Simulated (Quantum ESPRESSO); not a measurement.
# Cu2O (Cuprite): parallel and opposed starts, part 2 of 3

Wanted: the moments of Cu2O (Cuprite) and the energy of each order that was tried.

Quantum ESPRESSO 7.5; PBE with U = 6 eV on Cu d (ortho-atomic projectors); plane waves with GBRV 1.5 PBE potentials, no spin-orbit coupling.

So far: The starting structure; Start 1: ferro ++++.

The database entry behind the starting cell differs from later determinations by our own check (0.1 to 0.3 % short, probably kX units), so it need not match the best structure at ambient conditions.

### 3. Run 2, typed as antiferro ++−−

The input, pw.in:

```
&CONTROL
  calculation = 'scf'
  prefix = 'pwscf'
  outdir = './tmp'
  pseudo_dir = './pseudo'
  disk_io = 'nowf'
/
&SYSTEM
  ibrav = 0
  celldm(1) = 8
  nat = 6
  ntyp = 3
  ecutwfc = 40
  ecutrho = 280
  nbnd = 56
  occupations = 'smearing'
  smearing = 'fd'
  degauss = 0.00367493
  nspin = 2
  starting_magnetization(1) = 0.0526
  starting_magnetization(2) = -0.0526
  starting_magnetization(3) = 0
/
&ELECTRONS
  conv_thr = 1.2d-08
  electron_maxstep = 150
  mixing_beta = 0.3
/
ATOMIC_SPECIES
Cu1    63.5460 cu_pbe_v1.2.uspp.F.UPF
Cu2    63.5460 cu_pbe_v1.2.uspp.F.UPF
O      15.9990 o_pbe_v1.2.uspp.F.UPF
CELL_PARAMETERS alat
   1.0062791613632    0.0000000000000    0.0000000000000
   0.0000000000000    1.0062791613632    0.0000000000000
   0.0000000000000    0.0000000000000    1.0062791613632
ATOMIC_POSITIONS crystal
Cu1     0.2500000000    0.2500000000    0.2500000000
Cu1     0.2500000000    0.7500000000    0.7500000000
Cu2     0.7500000000    0.7500000000    0.2500000000
Cu2     0.7500000000    0.2500000000    0.7500000000
O       0.0000000000    0.0000000000    0.0000000000
O       0.5000000000    0.5000000000    0.5000000000
K_POINTS automatic
6 6 6 0 0 0
HUBBARD {ortho-atomic}
U Cu1-3d 6.0000
U Cu2-3d 6.0000
```

Run with:

```console
OMP_NUM_THREADS=1 mpirun -n 4 pw.x -nk 4 -in pw.in > pw.out
```

Log:

```text
[banner, memory and clock lines left out]
Program PWSCF v.7.5 starts

     Message from routine setup:
     using ibrav=0 with symmetry is DISCOURAGED, use correct ibrav instead

     bravais-lattice index     =            0
     lattice parameter (alat)  =       8.0000  a.u.
     unit-cell volume          =     521.7055 (a.u.)^3
     number of atoms/cell      =            6
     number of atomic types    =            3
     number of electrons       =        88.00
     number of Kohn-Sham states=           56
     kinetic-energy cutoff     =      40.0000  Ry
     charge density cutoff     =     280.0000  Ry
     scf convergence threshold =      1.2E-08
     mixing beta               =       0.3000
     number of iterations used =            8  plain     mixing
     Exchange-correlation= SLA  PW   PBE  PBE
                           (   1   4   3   4   0   0   0)
     Hubbard projectors: ortho-atomic
     Hubbard parameters of DFT+U (Dudarev formulation) in eV:
     U(Cu1-3d) =  6.0000
     U(Cu2-3d) =  6.0000

     Internal variables: lda_plus_u =T, lda_plus_u_kind = 0

     Internal variables: orbital_resolved =F, hub_pot_fix =F, apply_U = F

     celldm(1)=   8.000000  celldm(2)=   0.000000  celldm(3)=   0.000000
     celldm(4)=   0.000000  celldm(5)=   0.000000  celldm(6)=   0.000000

     crystal axes: (cart. coord. in units of alat)
               a(1) = (   1.006279   0.000000   0.000000 )
               a(2) = (   0.000000   1.006279   0.000000 )
               a(3) = (   0.000000   0.000000   1.006279 )

     reciprocal axes: (cart. coord. in units 2 pi/alat)
               b(1) = (  0.993760  0.000000  0.000000 )
               b(2) = (  0.000000  0.993760  0.000000 )
               b(3) = (  0.000000  0.000000  0.993760 )

     PseudoPot. # 1 for Cu read from file:
     cu_pbe_v1.2.uspp.F.UPF
     Pseudo is Ultrasoft + core correction, Zval = 19.0

     PseudoPot. # 2 for Cu read from file:
     cu_pbe_v1.2.uspp.F.UPF
     Pseudo is Ultrasoft + core correction, Zval = 19.0

     PseudoPot. # 3 for O  read from file:
     o_pbe_v1.2.uspp.F.UPF
     Pseudo is Ultrasoft + core correction, Zval =  6.0

     atomic species   valence    mass     pseudopotential
     Cu1              19.00    63.54600     Cu( 1.00)
     Cu2              19.00    63.54600     Cu( 1.00)
     O                 6.00    15.99900     O ( 1.00)

     Starting magnetic structure
     atomic species   magnetization
     Cu1             0.053
     Cu2            -0.053
     O               0.000

      8 Sym. Ops., with inversion, found ( 4 have fractional translation)

   Cartesian axes

     site n.     atom                  positions (alat units)
         1        Cu1    tau(   1) = (   0.2515698   0.2515698   0.2515698  )
         2        Cu1    tau(   2) = (   0.2515698   0.7547094   0.7547094  )
         3        Cu2    tau(   3) = (   0.7547094   0.7547094   0.2515698  )
         4        Cu2    tau(   4) = (   0.7547094   0.2515698   0.7547094  )
         5        O      tau(   5) = (   0.0000000   0.0000000   0.0000000  )
         6        O      tau(   6) = (   0.5031396   0.5031396   0.5031396  )

     number of k points=    52  Fermi-Dirac smearing, width (Ry)=  0.0037
                       cart. coord. in units 2pi/alat
        k(    1) = (   0.0000000   0.0000000   0.0000000), wk =   0.0046296
        k(    2) = (   0.0000000   0.0000000   0.1656267), wk =   0.0185185
        k(    3) = (   0.0000000   0.0000000   0.3312533), wk =   0.0185185
        k(    4) = (   0.0000000   0.0000000  -0.4968800), wk =   0.0092593
        k(    5) = (   0.0000000   0.1656267   0.1656267), wk =   0.0092593
        [... 47 further k-points ...]

     Dense  grid:    41347 G-vectors     FFT dimensions: (  48,  48,  48)

     Smooth grid:    17845 G-vectors     FFT dimensions: (  36,  36,  36)

     Check: negative core charge=   -0.000002
     Generating pointlists ...
     new r_m :   0.1797 (alat units)  1.4379 (a.u.) for type    1
     new r_m :   0.1797 (alat units)  1.4379 (a.u.) for type    2
     new r_m :   0.1797 (alat units)  1.4379 (a.u.) for type    3

     Initial potential from superposition of free atoms

     starting charge      84.0000, renormalised to      88.0000

     STARTING HUBBARD OCCUPATIONS:

     =================== HUBBARD OCCUPATIONS ===================
     ------------------------ ATOM    1 ------------------------
     Tr[ns(  1)] (up, down, total) =   5.00000  3.00000  8.00000
     Atomic magnetic moment for atom   1 =   2.00000
     [... lines left out ...]
     ------------------------ ATOM    2 ------------------------
     Tr[ns(  2)] (up, down, total) =   5.00000  3.00000  8.00000
     Atomic magnetic moment for atom   2 =   2.00000
     [... lines left out ...]
     ------------------------ ATOM    3 ------------------------
     Tr[ns(  3)] (up, down, total) =   3.00000  5.00000  8.00000
     Atomic magnetic moment for atom   3 =  -2.00000
     [... lines left out ...]
     ------------------------ ATOM    4 ------------------------
     Tr[ns(  4)] (up, down, total) =   3.00000  5.00000  8.00000
     Atomic magnetic moment for atom   4 =  -2.00000
     [... lines left out ...]
     Number of occupied Hubbard levels =   32.0000

     Atomic wfc used for Hubbard projectors are orthogonalized

     Starting wfcs are   60 randomized atomic wfcs

     Self-consistent Calculation

     iteration #  1     ecut=    40.00 Ry     beta= 0.30
     Davidson diagonalization with overlap
     ethr =  1.00E-02,  avg # of iterations =  3.5

     =================== HUBBARD OCCUPATIONS ===================
     ------------------------ ATOM    1 ------------------------
     Tr[ns(  1)] (up, down, total) =   4.60496  3.57222  8.17719
     Atomic magnetic moment for atom   1 =   1.03274
     [... lines left out ...]
     ------------------------ ATOM    2 ------------------------
     Tr[ns(  2)] (up, down, total) =   4.60496  3.57222  8.17719
     Atomic magnetic moment for atom   2 =   1.03274
     [... lines left out ...]
     ------------------------ ATOM    3 ------------------------
     Tr[ns(  3)] (up, down, total) =   3.57351  4.60387  8.17738
     Atomic magnetic moment for atom   3 =  -1.03036
     [... lines left out ...]
     ------------------------ ATOM    4 ------------------------
     Tr[ns(  4)] (up, down, total) =   3.57351  4.60387  8.17738
     Atomic magnetic moment for atom   4 =  -1.03036
     [... lines left out ...]
     Number of occupied Hubbard levels =   32.7091

     total energy              =   -1674.80123473 Ry
     estimated scf accuracy    <      12.82499872 Ry

     total magnetization       =     0.00 Bohr mag/cell
     absolute magnetization    =     4.51 Bohr mag/cell

     iteration #  2     ecut=    40.00 Ry     beta= 0.30
     Davidson diagonalization with overlap
     ethr =  1.00E-02,  avg # of iterations =  2.9

     total energy              =   -1678.81032156 Ry
     estimated scf accuracy    <       3.95373314 Ry

     total magnetization       =     0.00 Bohr mag/cell
     absolute magnetization    =     0.71 Bohr mag/cell

     [... further iterations left out ...]

     iteration # 16     ecut=    40.00 Ry     beta= 0.30
     Davidson diagonalization with overlap
     ethr =  9.34E-11,  avg # of iterations =  3.0

     total energy              =   -1679.18211806 Ry
     estimated scf accuracy    <       0.00000003 Ry

     total magnetization       =    -0.00 Bohr mag/cell
     absolute magnetization    =     0.00 Bohr mag/cell

     iteration # 17     ecut=    40.00 Ry     beta= 0.30
     Davidson diagonalization with overlap
     ethr =  3.45E-11,  avg # of iterations =  2.0

     Magnetic moment per site  (integrated on atomic sphere of radius R)
     atom   1 (R=0.180)  charge= 16.2913  magn= -0.0000
     atom   2 (R=0.180)  charge= 16.2913  magn= -0.0000
     atom   3 (R=0.180)  charge= 16.2913  magn=  0.0000
     atom   4 (R=0.180)  charge= 16.2913  magn=  0.0000
     atom   5 (R=0.180)  charge=  5.1342  magn=  0.0000
     atom   6 (R=0.180)  charge=  5.1342  magn=  0.0000

     End of self-consistent calculation

     =================== HUBBARD OCCUPATIONS ===================
     ------------------------ ATOM    1 ------------------------
     Tr[ns(  1)] (up, down, total) =   4.75721  4.75721  9.51442
     Atomic magnetic moment for atom   1 =  -0.00000
     [... lines left out ...]
     ------------------------ ATOM    2 ------------------------
     Tr[ns(  2)] (up, down, total) =   4.75721  4.75721  9.51442
     Atomic magnetic moment for atom   2 =  -0.00000
     [... lines left out ...]
     ------------------------ ATOM    3 ------------------------
     Tr[ns(  3)] (up, down, total) =   4.75721  4.75721  9.51442
     Atomic magnetic moment for atom   3 =   0.00000
     [... lines left out ...]
     ------------------------ ATOM    4 ------------------------
     Tr[ns(  4)] (up, down, total) =   4.75721  4.75721  9.51442
     Atomic magnetic moment for atom   4 =   0.00000
     [... lines left out ...]
     Number of occupied Hubbard levels =   38.0577

     Number of k-points >= 100: set verbosity='high' to print the bands.

     the Fermi energy is    10.3069 ev

!    total energy              =   -1679.18211808 Ry
     estimated scf accuracy    <          7.2E-10 Ry
     smearing contrib. (-TS)   =      -0.00000026 Ry
     internal energy E=F+TS    =   -1679.18211782 Ry

     The total energy is F=E-TS. E is the sum of the following terms:
     one-electron contribution =   -1306.59933793 Ry
     hartree contribution      =     697.74879889 Ry
     xc contribution           =    -170.34011920 Ry
     ewald contribution        =    -900.37744048 Ry
     Hubbard energy            =       0.38598091 Ry

     total magnetization       =    -0.00 Bohr mag/cell
     absolute magnetization    =     0.00 Bohr mag/cell

     convergence has been achieved in  17 iterations
```

Run time: 2 min. Hardware: 4 MPI ranks of Arm Neoverse V1, shared host; peak memory 0.7 GiB.

The spin moment in the atom's sphere vanishes on all atoms.

Numbers from this step:

| Property | Result |
| --- | --- |
| smearing term TS | 3.51e-6 eV |
| magnetization | 0 μB |
| absolute magnetization | 0 μB |
| final state | non-magnetic |

### 4. Start 3: antiferro q=(0,0,1/2) +−+−+−+−

The cell is doubled to 12 atoms to hold this order. The wavevector q is in fractions of the reciprocal vectors of the crystal's primitive cell, as the cells of these inputs are built from it; moments change sign between cells as cos(2π q·R).

The input, pw.in:

```
&CONTROL
  calculation = 'scf'
  prefix = 'pwscf'
  outdir = './tmp'
  pseudo_dir = './pseudo'
  disk_io = 'nowf'
/
&SYSTEM
  ibrav = 0
  celldm(1) = 8
  nat = 12
  ntyp = 3
  ecutwfc = 40
  ecutrho = 280
  nbnd = 107
  occupations = 'smearing'
  smearing = 'fd'
  degauss = 0.00367493
  nspin = 2
  starting_magnetization(1) = 0.0526
  starting_magnetization(2) = -0.0526
  starting_magnetization(3) = 0
/
&ELECTRONS
  conv_thr = 2.4d-08
  electron_maxstep = 150
  mixing_beta = 0.3
/
ATOMIC_SPECIES
Cu1    63.5460 cu_pbe_v1.2.uspp.F.UPF
Cu2    63.5460 cu_pbe_v1.2.uspp.F.UPF
O      15.9990 o_pbe_v1.2.uspp.F.UPF
CELL_PARAMETERS alat
   1.0062791613632    0.0000000000000    0.0000000000000
   0.0000000000000    1.0062791613632    0.0000000000000
   0.0000000000000    0.0000000000000    2.0125583227264
ATOMIC_POSITIONS crystal
Cu1     0.2500000000    0.2500000000    0.1250000000
Cu2     0.2500000000    0.2500000000    0.6250000000
Cu1     0.2500000000    0.7500000000    0.3750000000
Cu2     0.2500000000    0.7500000000    0.8750000000
Cu1     0.7500000000    0.7500000000    0.1250000000
Cu2     0.7500000000    0.7500000000    0.6250000000
Cu1     0.7500000000    0.2500000000    0.3750000000
Cu2     0.7500000000    0.2500000000    0.8750000000
O       0.0000000000    0.0000000000    0.0000000000
O       0.0000000000    0.0000000000    0.5000000000
O       0.5000000000    0.5000000000    0.2500000000
O       0.5000000000    0.5000000000    0.7500000000
K_POINTS automatic
6 6 3 0 0 0
HUBBARD {ortho-atomic}
U Cu1-3d 6.0000
U Cu2-3d 6.0000
```

Log:

```text
     [... lines left out ...]
Program PWSCF v.7.5 starts
     [... lines left out ...]
     number of atoms/cell      =           12
     [... lines left out ...]
     number of electrons       =       176.00
     number of Kohn-Sham states=          107
     kinetic-energy cutoff     =      40.0000  Ry
     charge density cutoff     =     280.0000  Ry
     scf convergence threshold =      2.4E-08
     [... lines left out ...]
      8 Sym. Ops. (no inversion) found ( 4 have fractional translation)
     [... lines left out ...]
     number of k points=    20  Fermi-Dirac smearing, width (Ry)=  0.0037
     [... lines left out ...]
     iteration # 18     ecut=    40.00 Ry     beta= 0.30
     [... lines left out ...]
     Magnetic moment per site  (integrated on atomic sphere of radius R)
     atom   1 (R=0.180)  charge= 16.2912  magn=  0.0000
     atom   2 (R=0.180)  charge= 16.2912  magn= -0.0000
     atom   3 (R=0.180)  charge= 16.2912  magn=  0.0000
     atom   4 (R=0.180)  charge= 16.2912  magn= -0.0000
     atom   5 (R=0.180)  charge= 16.2912  magn=  0.0000
     atom   6 (R=0.180)  charge= 16.2912  magn= -0.0000
     atom   7 (R=0.180)  charge= 16.2912  magn=  0.0000
     atom   8 (R=0.180)  charge= 16.2912  magn= -0.0000
     atom   9 (R=0.180)  charge=  5.1360  magn=  0.0000
     atom  10 (R=0.180)  charge=  5.1360  magn=  0.0000
     atom  11 (R=0.180)  charge=  5.1341  magn=  0.0000
     atom  12 (R=0.180)  charge=  5.1341  magn= -0.0000
     [... lines left out ...]
     Tr[ns(  1)] (up, down, total) =   4.75721  4.75721  9.51442
     [... lines left out ...]
     Tr[ns(  2)] (up, down, total) =   4.75721  4.75721  9.51442
     [... lines left out ...]
     Tr[ns(  3)] (up, down, total) =   4.75721  4.75721  9.51442
     [... lines left out ...]
     Tr[ns(  4)] (up, down, total) =   4.75721  4.75721  9.51442
     [... lines left out ...]
     Tr[ns(  5)] (up, down, total) =   4.75721  4.75721  9.51442
     [... lines left out ...]
     Tr[ns(  6)] (up, down, total) =   4.75721  4.75721  9.51442
     [... lines left out ...]
     Tr[ns(  7)] (up, down, total) =   4.75721  4.75721  9.51442
     [... lines left out ...]
     Tr[ns(  8)] (up, down, total) =   4.75721  4.75721  9.51442
     [... lines left out ...]
     the Fermi energy is    10.3069 ev
!    total energy              =   -3358.36423638 Ry
     estimated scf accuracy    <          1.7E-09 Ry
     smearing contrib. (-TS)   =      -0.00000052 Ry
     [... lines left out ...]
     total magnetization       =     0.00 Bohr mag/cell
     absolute magnetization    =     0.00 Bohr mag/cell
     convergence has been achieved in  18 iterations
```

Elapsed: 4.3 min, on 4 MPI ranks; peak memory 1.2 GiB.

The spin moment in the atom's sphere vanishes on all atoms.

Numbers from this step:

```
smearing term TS       : 7.01e-6 eV
magnetization          : 0 μB
absolute magnetization : 0 μB
final state            : non-magnetic
```

### 5. Run 4 (antiferro q=(0,0,1/2) +−+−+−−+)

This order needs a doubled cell of 12 atoms.

Edit pw.in of step 4 so:

```diff
@@ -43,4 +43,4 @@
 Cu2     0.7500000000    0.7500000000    0.6250000000
-Cu1     0.7500000000    0.2500000000    0.3750000000
-Cu2     0.7500000000    0.2500000000    0.8750000000
+Cu2     0.7500000000    0.2500000000    0.3750000000
+Cu1     0.7500000000    0.2500000000    0.8750000000
 O       0.0000000000    0.0000000000    0.0000000000
```

Log:

```text
     [... lines left out ...]
Program PWSCF v.7.5 starts
     [... lines left out ...]
     number of atoms/cell      =           12
     [... lines left out ...]
     number of electrons       =       176.00
     number of Kohn-Sham states=          107
     kinetic-energy cutoff     =      40.0000  Ry
     charge density cutoff     =     280.0000  Ry
     scf convergence threshold =      2.4E-08
     [... lines left out ...]
      4 Sym. Ops. (no inversion) found ( 2 have fractional translation)
     [... lines left out ...]
     number of k points=    26  Fermi-Dirac smearing, width (Ry)=  0.0037
     [... lines left out ...]
     iteration # 19     ecut=    40.00 Ry     beta= 0.30
     [... lines left out ...]
     Magnetic moment per site  (integrated on atomic sphere of radius R)
     atom   1 (R=0.180)  charge= 16.2913  magn= -0.0001
     atom   2 (R=0.180)  charge= 16.2913  magn=  0.0001
     atom   3 (R=0.180)  charge= 16.2913  magn=  0.0000
     atom   4 (R=0.180)  charge= 16.2913  magn= -0.0000
     atom   5 (R=0.180)  charge= 16.2913  magn= -0.0001
     atom   6 (R=0.180)  charge= 16.2913  magn=  0.0001
     atom   7 (R=0.180)  charge= 16.2913  magn= -0.0000
     atom   8 (R=0.180)  charge= 16.2913  magn=  0.0000
     atom   9 (R=0.180)  charge=  5.1342  magn= -0.0000
     atom  10 (R=0.180)  charge=  5.1342  magn=  0.0000
     atom  11 (R=0.180)  charge=  5.1342  magn= -0.0000
     atom  12 (R=0.180)  charge=  5.1342  magn=  0.0000
     [... lines left out ...]
     Tr[ns(  1)] (up, down, total) =   4.75718  4.75723  9.51441
     [... lines left out ...]
     Tr[ns(  2)] (up, down, total) =   4.75723  4.75718  9.51441
     [... lines left out ...]
     Tr[ns(  3)] (up, down, total) =   4.75723  4.75720  9.51442
     [... lines left out ...]
     Tr[ns(  4)] (up, down, total) =   4.75719  4.75722  9.51441
     [... lines left out ...]
     Tr[ns(  5)] (up, down, total) =   4.75718  4.75723  9.51441
     [... lines left out ...]
     Tr[ns(  6)] (up, down, total) =   4.75723  4.75718  9.51441
     [... lines left out ...]
     Tr[ns(  7)] (up, down, total) =   4.75719  4.75722  9.51441
     [... lines left out ...]
     Tr[ns(  8)] (up, down, total) =   4.75723  4.75720  9.51442
     [... lines left out ...]
     the Fermi energy is    10.3070 ev
!    total energy              =   -3358.36423615 Ry
     estimated scf accuracy    <          6.9E-09 Ry
     smearing contrib. (-TS)   =      -0.00000052 Ry
     [... lines left out ...]
     total magnetization       =    -0.00 Bohr mag/cell
     absolute magnetization    =     0.00 Bohr mag/cell
     convergence has been achieved in  19 iterations
```

Run time: 5.5 min. Hardware: 4 MPI ranks; peak memory 1.4 GiB.

This step gave:

```
smearing term TS       : 7.01e-6 eV
magnetization          : 0 μB
absolute magnetization : 0 μB
final state            : non-magnetic
largest moment         : 0 μB
```

[end of part 2 of 3]

[Logs and program files are shortened in this print: banners, set-up blocks, solver, clock and traceback lines can be left out without a mark of their own.]

[Logs are printed without paths, hosts, clocks, repeated set-up lines and the standing remarks that a program may print on its own settings, such as how far it seeks lower states.]

[Hosts, paths, dates, database ids (printed as entryN), source tags and the programs' standing remarks are cut or masked in the printed files.]

[Where a cell is said to come from a database of computed structures, the database is the Materials Project.]
